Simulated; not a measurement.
# 1T-PdSeTe monolayer in a perpendicular field

Aim: how the 1T-PdSeTe monolayer screens a field along its normal, and what the field does to its bands. A positive field points along +c.

Main program and level: unnamed code; plane-wave DFT, r2SCAN-D4, built-in PAW, in the first sound run; inputs show where later runs differ.

**1. Starting point**

The cell holds 3 atoms: 1 Te, 1 Pd and 1 Se. Cell: a = 3.880 Å, b = 3.880 Å, c = 35.961 Å, α = 90.0°, β = 90.0°, γ = 120.0°. Vacuum lies along c.

**2. Relaxing the slab**

The starting cell is a guess, so the in-plane lattice and the atoms are relaxed first, with the slab cut off from its images along the normal.

The input, input.yaml:

```yaml
crystal:
  lattice:
    - [3.88, 0.0, 0.0]
    - [-1.94, 3.3601785667, 0.0]
    - [0.0, 0.0, 35.9605597243]
  atoms:
    - { symbol: Te, position: [0.6666666667, 0.3333333333, 0.4657880781] }
    - { symbol: Pd, position: [0.0, 0.0, 0.5052098081] }
    - { symbol: Se, position: [0.3333333333, 0.6666666667, 0.5342119219] }
  periodic: [true, true, false]
kpoints:
  mp_grid: { grid: [12, 12, 1] }
hamiltonian:
  xc: r2scan
  dispersion: d4
scf:
  occupations: { method: fermi_dirac, width: 0.05 }
  convergence: { dr2_threshold: 1.0e-09 }
relax:
  f_tol: 0.004
  max_steps: 90
  cell: {}
output:
  write_potential: true
  write_density: true
  volumetric_format: npy
```

Run with:

```sh
$ dft run input.yaml --threads 4 --pin off --max-ram 6144MiB --backend cpu --events-out ev --progress --plain --runs-dir out
```

Numbers of over 12 decimals in the logs are rounded to 6 here.

The log of the run:

```text
Warning: relax.cell: scf.convergence.dr2_threshold = 1e-9 eV is looser than the 1.93217363901e-10 eV advised for a relaxation that steers and ends on the stress (1e-10 eV for each atom of the cell: 3, times the square of relax.cell.stress_2d_tol = 0.05 N/m over 12.5 Å (the atoms' height at the walk's start and 5 Å past either face), 4.013e-2 GPa, over a crystal's default 0.05). What an SCF threshold leaves in a stress goes as its square root, and in the free energy as the threshold itself, and one threshold admits the most on a small cell: [figures from the program's tests cut] Set scf.convergence.dr2_threshold to 1.93217363901e-10 eV or tighter. [rest of the remark cut]
Engine: dft, x86_64-unknown-linux-gnu
Pseudopotentials: kind: paw
Pseudopotential: Te, paw, valence charge 16, recommended cutoff 500 eV (meta_gga), Te.paw
Pseudopotential: Pd, paw, valence charge 18, recommended cutoff 500 eV (meta_gga), Pd.paw
Pseudopotential: Se, paw, valence charge 16, recommended cutoff 500 eV (meta_gga), Se.paw
Functional definition: r2SCAN
  parameter k0 = 0.174
  parameter k1 = 0.065
  parameter a1 = 4.9479
  exchange = r2scan_x(k0 = k0, k1 = k1, a1 = a1)
  correlation = r2scan_c
Crystal: 3 atoms, lattice volume = 468.836 Å³
Basis set: ecut = 500 eV, 11873 PW (Γ), exchange–correlation on 120×120×1080 points (64 copies of the dense FFT grid, shifted against one another)
Bands: 30, of which v1, the nominal top of the filled ones, is band 25 counted from 1 (24 counted from 0)
Symmetry: 6 space group operations
Space group: P3m1 (ITA 156), of the structure as read, at distance tolerance 7.8e-5 Å
k-points: 19 of 144 (time reversal used)
Non-local potential: Te, projectors of the file, l = 0: 2, l = 1: 2, l = 2: 2, l = 3: 2
Non-local potential: Pd, projectors of the file, l = 0: 2, l = 1: 2, l = 2: 2, l = 3: 1
Non-local potential: Se, projectors of the file, l = 0: 2, l = 1: 2, l = 2: 3, l = 3: 1
PAW form: soft (Blöchl's): semilocal exchange-correlation on the pseudo side does not see the compensation charge
PAW frozen core: Te, regenerated for the run's functional (the file was generated under x = pbe(κ = 0.804, μ = 0.219515), c = pbe(β = 0.066725))
PAW frozen core: Pd, regenerated for the run's functional (the file was generated under x = pbe(κ = 0.804, μ = 0.219515), c = pbe(β = 0.066725))
PAW frozen core: Se, regenerated for the run's functional (the file was generated under x = pbe(κ = 0.804, μ = 0.219515), c = pbe(β = 0.066725))
PAW one-centre angular grid: Te, 590 points (default); XC on 160 Gauss nodes
PAW one-centre angular grid: Pd, 590 points (default); XC on 160 Gauss nodes
PAW one-centre angular grid: Se, 590 points (default); XC on 160 Gauss nodes
Initial density: superposition of atomic densities (neutral atoms: chi_scale 0, normalization atom), corrected by the library's trained network
Initial wavefunctions: pseudopotential atomic-orbital guess
Functional: x = r2scan, c = r2scan; τ floored in thin density (d = 2e-4 eV/Å³)
SCF iter   1: F=—  HF=-19459.453669 eV  |F-HF|=—  |Δ(HF+E_count)|=         —  Δρ=3.37e-3  dr2=1.78e-1  dr2_τ=3.37e-2  ethr=1.77e-3  ⟨swp⟩=16.6  Hψ=4423  notcnv=0
preconditioner: auto → Resta (q_TF=auto, 1.879 Å⁻¹)  ε∞=1.7  [insulator: Δε(μ)=0.459 eV  Ē_g=9.315 eV  σ=0.050 eV  W_gap=0.98  n_scr=38 (ndim 8)  ℏωp=8.0 eV  f_vac=0.821  D(μ)=0.05/eV (n_scr^D=0)  ε∞_Penn≈1.7  vacuum switching on, ρ_ref=6.3e-3 e/Å³]
SCF iter   2: F=—  HF=-19459.554634 eV  |F-HF|=—  |Δ(HF+E_count)|=   1.01e-1  Δρ=4.58e-3  dr2=1.05e0  dr2_τ=6.60e-3  ethr=3.55e-4  ⟨swp⟩=6.2  Hψ=1653  notcnv=0  defer=2  recentre
preconditioner: auto → LDOS  [insulator: Δε(μ)=0.288 eV  Ē_g=9.190 eV  σ=0.050 eV  W_gap=0.88  n_scr=38 (ndim 8)  ℏωp=8.0 eV  f_vac=0.821  D(μ)=0.23/eV (n_scr^D=2)  ε∞_Penn≈1.8  β→1.0]
SCF iter   3: F=—  HF=-19459.474270 eV  |F-HF|=—  |Δ(HF+E_count)|=   8.04e-2  Δρ=2.07e-3  dr2=5.86e-2  dr2_τ=4.61e-4  ethr=3.55e-4  ⟨swp⟩=5.6  Hψ=1612  notcnv=0  defer=2
SCF iter   4: F=—  HF=-19459.470452 eV  |F-HF|=—  |Δ(HF+E_count)|=   3.82e-3  Δρ=4.74e-4  dr2=1.31e-3  dr2_τ=1.05e-4  ethr=1.17e-4  ⟨swp⟩=3.9  Hψ=987  notcnv=0  defer=2
SCF iter   5: F=—  HF=-19459.470321 eV  |F-HF|=—  |Δ(HF+E_count)|=   1.31e-4  Δρ=2.51e-4  dr2=2.97e-4  dr2_τ=4.93e-6  ethr=2.61e-6  ⟨swp⟩=3.8  Hψ=1409  notcnv=0  defer=2
SCF iter   6: F=—  HF=-19459.470359 eV  |F-HF|=—  |Δ(HF+E_count)|=   3.76e-5  Δρ=1.64e-4  dr2=1.46e-4  dr2_τ=1.13e-5  ethr=5.93e-7  ⟨swp⟩=2.9  Hψ=1284  notcnv=0  defer=2
SCF iter   7: F=—  HF=-19459.470328 eV  |F-HF|=—  |Δ(HF+E_count)|=   3.07e-5  Δρ=3.92e-5  dr2=5.83e-6  dr2_τ=6.38e-7  ethr=2.93e-7  ⟨swp⟩=3.8  Hψ=1289  notcnv=0  defer=2
SCF iter   8: F=—  HF=-19459.470331 eV  |F-HF|=—  |Δ(HF+E_count)|=   2.76e-6  Δρ=9.02e-6  dr2=2.56e-7  dr2_τ=2.20e-8  ethr=1.17e-8  ⟨swp⟩=3.8  Hψ=1247  notcnv=0  defer=2
SCF iter   9: F=—  HF=-19459.470167 eV  |F-HF|=—  |Δ(HF+E_count)|=   1.63e-4  Δρ=3.66e-6  dr2=7.33e-8  dr2_τ=2.72e-9  ethr=5.11e-10  ⟨swp⟩=3.3  Hψ=1189  notcnv=0  defer=2
SCF iter  10: F=—  HF=-19459.470167 eV  |F-HF|=—  |Δ(HF+E_count)|=   5.97e-9  Δρ=4.37e-7  dr2=1.20e-9  dr2_τ=8.54e-11  ethr=1.47e-10  ⟨swp⟩=2.8  Hψ=1092  notcnv=0  defer=2
SCF iter  11: F=-19459.470167 eV  HF=-19459.470167 eV  |F-HF|=7.20e-10  |Δ(HF+E_count)|=   1.58e-9  Δρ=1.05e-7  dr2=1.04e-10  dr2_τ=6.39e-12  ethr=2.00e-12  ⟨swp⟩=12.6  Hψ=4253  notcnv=0
SCF 1 converged in 11 iterations: F = -19459.470167 eV  dr2 = 1.04e-10
  greatest PAW one-centre occupation: 1.003 electrons in one spin orbital (limit 2), on the Pd atom at site 1 (counted from 0), in its partial waves of l = 0
relax step   1: F+E_penalty+E_count = -19459.47016731 eV  Δ(F+E_penalty+E_count) = +0.000e0 eV  max|allowed force component| = 1.858e0 eV/Å  Δτ_max = 0.0000 Å  P = +1.940 N/m  Ω = 468.836 Å³  fix = [c, alpha, beta]  reactions: c +0.000 N/m  (11 SCF iters, accepted)
Crystal: 3 atoms, lattice volume = 465.998 Å³
Basis set: ecut = 500 eV, 11705 PW (Γ), exchange–correlation on 120×120×1080 points (64 copies of the dense FFT grid, shifted against one another)
Initial density: handed on by an earlier stage of this run
Initial wavefunctions: those handed on with the density
iter 1 solved again at ethr=3.69e-4 eV; its pass at ethr=3.10e-3 eV (dr2=1.85e-1 eV) is discarded
SCF iter   1: F=—  HF=-19459.286517 eV  |F-HF|=—  |Δ(HF+E_count)|=         —  Δρ=7.53e-3  dr2=1.85e-1  dr2_τ=1.16e0  ethr=3.69e-4  ⟨swp⟩=2.3  Hψ=3801  notcnv=0
[...]
SCF iter   9: F=—  HF=-19459.683007 eV  |F-HF|=—  |Δ(HF+E_count)|=   3.25e-8  Δρ=1.83e-6  dr2=3.47e-8  dr2_τ=6.53e-10  ethr=1.84e-10  ⟨swp⟩=3.2  Hψ=1257  notcnv=0  defer=1
SCF iter  10: F=—  HF=-19459.683007 eV  |F-HF|=—  |Δ(HF+E_count)|=   1.16e-9  Δρ=4.92e-7  dr2=2.94e-9  dr2_τ=3.63e-11  ethr=6.95e-11  ⟨swp⟩=2.4  Hψ=851  notcnv=0  defer=1
SCF iter  11: F=-19459.683007 eV  HF=-19459.683007 eV  |F-HF|=3.64e-11  |Δ(HF+E_count)|=  5.28e-10  Δρ=1.70e-7  dr2=1.73e-10  dr2_τ=6.91e-12  ethr=2.00e-12  ⟨swp⟩=11.9  Hψ=4143  notcnv=0
SCF 3 converged in 11 iterations: F = -19459.683007 eV  dr2 = 1.73e-10
relax step   3: F+E_penalty+E_count = -19459.68300700 eV  Δ(F+E_penalty+E_count) = -1.856e-2 eV  max|allowed force component| = 2.309e-1 eV/Å  Δτ_max = 0.0330 Å  P = -0.200 N/m  Ω = 460.979 Å³  energy of the carried Pulay correction = +5.138e-4 eV  fix = [c, alpha, beta]  reactions: c -0.000 N/m  (11 SCF iters, accepted)
[...]
relax step   4: F+E_penalty+E_count = -19459.68689050 eV  Δ(F+E_penalty+E_count) = -3.884e-3 eV  max|allowed force component| = 1.789e-2 eV/Å  Δτ_max = 0.0171 Å  P = -0.090 N/m  Ω = 457.795 Å³  energy of the carried Pulay correction = +7.245e-4 eV  fix = [c, alpha, beta]  reactions: c -0.000 N/m  (10 SCF iters, accepted)
[...]
relax step   5: F+E_penalty+E_count = -19459.68718926 eV  Δ(F+E_penalty+E_count) = -2.988e-4 eV  max|allowed force component| = 6.664e-3 eV/Å  Δτ_max = 0.0051 Å  P = -0.014 N/m  Ω = 456.395 Å³  energy of the carried Pulay correction = +8.177e-4 eV  fix = [c, alpha, beta]  reactions: c -0.000 N/m  (9 SCF iters, accepted)
[...]
relax step   6: F+E_penalty+E_count = -19459.68720827 eV  Δ(F+E_penalty+E_count) = -1.901e-5 eV  max|allowed force component| = 1.472e-4 eV/Å  Δτ_max = 0.0008 Å  P = -0.001 N/m  Ω = 456.191 Å³  energy of the carried Pulay correction = +8.312e-4 eV  fix = [c, alpha, beta]  reactions: c -0.000 N/m  (7 SCF iters, accepted)
Initial wavefunctions: pseudopotential atomic-orbital guess (no wavefunctions were taken with the density)
iter 1 solved again at ethr=2.33e-6 eV; its pass at ethr=3.10e-3 eV (dr2=1.17e-3 eV) is discarded
SCF iter   1: F=—  HF=-19459.686615 eV  |F-HF|=—  |Δ(HF+E_count)|=         —  Δρ=2.93e-5  dr2=5.32e-7  dr2_τ=3.66e-6  ethr=2.33e-6  ⟨swp⟩=5.1  Hψ=6046  notcnv=0
eigensolver tolerance schedule: the retry pair's looser diagonalisation over-reported the residual by 2190.58 of it (diagonalisation noise at an unbounded share of the residual, at the tolerance the schedule requests for it); recorded, not acted on — ethr = c·dr2/N_el stays at c = 1.0e-1
preconditioner: auto → Resta (q_TF=auto, 1.887 Å⁻¹)  ε∞=1.8  [insulator: Δε(μ)=0.511 eV  Ē_g=9.161 eV  σ=0.050 eV  W_gap=0.98  n_scr=20 (ndim 8)  ℏωp=8.2 eV  f_vac=0.814  D(μ)=0.02/eV (n_scr^D=0)  ε∞_Penn≈1.8  vacuum switching on, ρ_ref=6.1e-3 e/Å³]
SCF iter   2: F=—  HF=-19459.686455 eV  |F-HF|=—  |Δ(HF+E_count)|=   1.61e-4  Δρ=1.25e-5  dr2=1.51e-7  dr2_τ=8.06e-8  ethr=1.06e-9  ⟨swp⟩=4.6  Hψ=1792  notcnv=0
SCF iter   3: F=—  HF=-19459.686455 eV  |F-HF|=—  |Δ(HF+E_count)|=   2.85e-7  Δρ=1.20e-5  dr2=1.11e-6  dr2_τ=6.51e-8  ethr=3.01e-10  ⟨swp⟩=3.0  Hψ=1215  notcnv=0  recentre
SCF iter   4: F=—  HF=-19459.686455 eV  |F-HF|=—  |Δ(HF+E_count)|=   1.29e-7  Δρ=2.54e-6  dr2=1.18e-7  dr2_τ=4.58e-9  ethr=3.01e-10  ⟨swp⟩=3.3  Hψ=1102  notcnv=0
SCF iter   5: F=—  HF=-19459.686455 eV  |F-HF|=—  |Δ(HF+E_count)|=   5.64e-9  Δρ=1.32e-6  dr2=3.91e-8  dr2_τ=2.03e-9  ethr=2.35e-10  ⟨swp⟩=2.1  Hψ=711  notcnv=0
SCF iter   6: F=—  HF=-19459.686455 eV  |F-HF|=—  |Δ(HF+E_count)|=   1.55e-9  Δρ=6.72e-7  dr2=2.80e-9  dr2_τ=3.58e-10  ethr=7.83e-11  ⟨swp⟩=2.2  Hψ=779  notcnv=0
SCF iter   7: F=-19459.686455 eV  HF=-19459.686455 eV  |F-HF|=2.33e-10  |Δ(HF+E_count)|=  3.49e-10  Δρ=1.78e-7  dr2=2.21e-10  dr2_τ=2.46e-11  ethr=2.00e-12  ⟨swp⟩=18.6  Hψ=4714  notcnv=0
SCF 7 converged in 7 iterations: F = -19459.686455 eV  dr2 = 2.21e-10
relax step   7: F+E_penalty+E_count = -19459.68645482 eV  Δ(F+E_penalty+E_count) = +7.535e-4 eV  max|allowed force component| = 3.190e-4 eV/Å  Δτ_max = 0.0000 Å  P = -0.006 N/m  Ω = 456.191 Å³  fix = [c, alpha, beta]  reactions: c -0.000 N/m  stress off target by 6.35e-3 N/m on what of the cell is left free  SCF on the basis re-selected at this cell (its energy is not comparable with the rows above)  (7 SCF iters)
basis re-selected at this cell: Δ(F+E_penalty+E_count) = +7.535e-4 eV, ΔP = -0.005 N/m vs the last step (what re-selecting the basis moved, of the pressure what is left beyond the Pulay correction that the steps carried, after the strain that the cell walked since its last selection, with what the two solves' SCF thresholds leave and, on support functions, any second-order correction that the steps lacked; it is no m [...]
WARN: The output density's exchange-correlation potential varies sharply where the density is thin. Do not read a vacuum level from v_tot or v_xc, or from such a field of the output density. On a cell that repeats whose density bears no net charge and no dipole along the vacuum's axis use v_es (v_loc + v_h of the components); under efield.dipole_correction with no amplitude use v_es + v_field, which holds any externa [...]
SCF converged after 7 iterations
Free energy (F): -19459.686455 eV
Harris-Foulkes:  -19459.686455 eV  (|F-HF|=2.33e-10)
Internal energy: -19459.686043 eV  (E = F + TS)
E sigma→0 (E₀):  -19459.686249 eV
Entropy (-TS):   -0.000412 eV (-0.137 meV/atom)
Fermi energy:    -5.002475 eV
--- Per-component energies (eV) ---
  E_band       = -1724.912682
  E_kinetic    = 811.729620
  E_local      = -141756.377045  (includes V_loc(G=0)·N_el)
  E_nonlocal   = -688.842478
  E_hartree    = 70430.231883
  E_xc         = -372.976107
  E_vxc        = -449.633058  (∫ρ·V_xc dr)
  E_paw        = -10383.221659  (= ΣΔE_a)
  E_vpaw       = -531.917305  (= ΣTr[D̂ρ^β])
  E_aug_tail   = -0.000142  (compensation charges beyond the density's cutoff)
  E_vtau       = 29.664012  (kinetic-family band-sum trace: ∫τ·v_τ [+ j·A + Jᵃ·Aᵃ] dr)
  E_ewald      = 62501.983511
  E_disp       = -0.281624  (pairwise vdW)
  E_core_change = -1.932001  (= ΣΔE_core)
  E_smearing   = -0.000412  (= −TS)
  E_closure    = 0.000000  (closes the sum)
  Σ components = -19459.686455   (vs F -19459.686455, Δ=0.00e0)
--- Forces (eV/Å), atoms counted from 1 ---
  atom   1  Te     0.00000000     0.00000000    -0.00031880
  atom   2  Pd    -0.00000000    -0.00000000     0.00013909
  atom   3  Se    -0.00000000    -0.00000000     0.00018027
  max |Σ_I F_I| component: 5.57e-7 eV/Å
--- 2D stress c σ (N/m, compression-positive) ---
       -0.006353      -0.000000      -0.000000
       -0.000000      -0.006353      -0.000000
       -0.000000      -0.000000      -0.000000
  P = ½ c Tr σ = -0.0064 N/m
--- Band table (eV; the first three rows and the last of 19) ---
  k-point 0: bands = [... 21 lower, -7.2421, -5.9647, -5.2213, -5.2213, -3.0721, -3.0721, -0.7590, -0.1507, ... 1 higher]
  k-point 1: bands = [... 21 lower, -7.3054, -5.8826, -5.4912, -5.2924, -3.5272, -3.1631, -0.6149, -0.0181, ... 1 higher]
  k-point 2: bands = [... 21 lower, -7.5310, -6.1346, -5.5955, -5.5359, -4.3680, -3.3262, -0.2885, 0.3005, ... 1 higher]
  k-point 18: bands = [... 21 lower, -8.5694, -7.7111, -7.2018, -7.0480, -4.7034, -3.9992, 0.7658, 1.9568, ... 1 higher]
  the weakly bound empty levels are not read free of the cell's end (no_gap_told)
--- Relaxed structure (6 steps of the walk, 6 accepted, 1 SCFs on fresh bases) ---
  F+E_penalty+E_count = -19459.68645482 eV   max|allowed force component| = 3.190e-4 eV/Å   (the final SCF, on the basis selected at the relaxed cell)
  cell:  # Å, volume = 456.1914 Å³
    - [3.827322, 0.0, 0]
    - [-1.913661, 3.314558, 0]
    - [0, 0, 35.9605597243]
  atoms:
    - { symbol: Te, position: [0.666667, 0.333333, 0.463219] }
    - { symbol: Pd, position: [0, 0, 0.502993] }
    - { symbol: Se, position: [0.333333, 0.666667, 0.538997] }
```

The job ended after 69 s (4 threads of Intel Xeon Platinum 8559C (Emerald Rapids), shared host; peak memory 1.7 GiB).

Relaxation path:

| step | energy less that of the first step (eV) | largest force component (eV/Å) | volume (Å³) |
| --- | --- | --- | --- |
| 1 | 0.0000 | 1.8580 | 468.84 |
| 2 | -0.1943 | 0.4541 | 466.00 |
| 3 | -0.2128 | 0.2309 | 460.98 |
| 4 | -0.2167 | 0.0179 | 457.80 |
| 5 | -0.2170 | 0.0067 | 456.39 |
| 6 | -0.2170 | 0.0001 | 456.19 |
| 7* | -0.2163 | 0.0003 | 456.19 |

Relaxation steps marked * repeat the geometry before them on a plane-wave basis chosen anew for their cell, so energy and pressure can jump there.

The run keeps the 6 symmetry operations that it works with, so distortions that break them were not tested.

| cell as run | before | after | change |
| --- | --- | --- | --- |
| a (Å) | 3.880 | 3.827 | -1.4 % |
| b (Å) | 3.880 | 3.827 | -1.4 % |

The atoms that moved most (Å, along periodic axes as changes of fractional coordinates times the final cell, across vacuum about the mean position):

| atom | dx | dy | dz | length |
| --- | --- | --- | --- | --- |
| Se3 | 0.000 | 0.000 | 0.172 | 0.172 |
| Te1 | 0.000 | 0.000 | -0.092 | 0.092 |
| Pd2 | 0.000 | 0.000 | -0.080 | 0.080 |

Final coordinates:

```
Te Pd Se
1.0
     3.82732    0.00000    0.00000
    -1.91366    3.31456    0.00000
     0.00000    0.00000   35.96056
Te Pd Se
1 1 1
Direct
  0.66667 0.33333 0.46322
  0.00000 0.00000 0.50299
  0.33333 0.66667 0.53900
```

This step gave:

```
energy at zero smearing : -19459.6862 eV
```

The lattice constant a goes from 3.880 to 3.827 Å.

(Part 1 of 4 ends here.)

[Logs are printed without paths, hosts, clocks, repeated set-up lines and the standing remarks that a program may print on its own settings, such as how far it seeks lower states.]

[Hosts, paths, dates, database ids (printed as entryN), source tags and the programs' standing remarks are cut or masked in the printed files.]

[Maps of the electrostatic potential energy from the program leave out the sawtooth potential of an applied field or a dipole correction, so their vacuum need not be flat; planar profiles and work functions include it.]
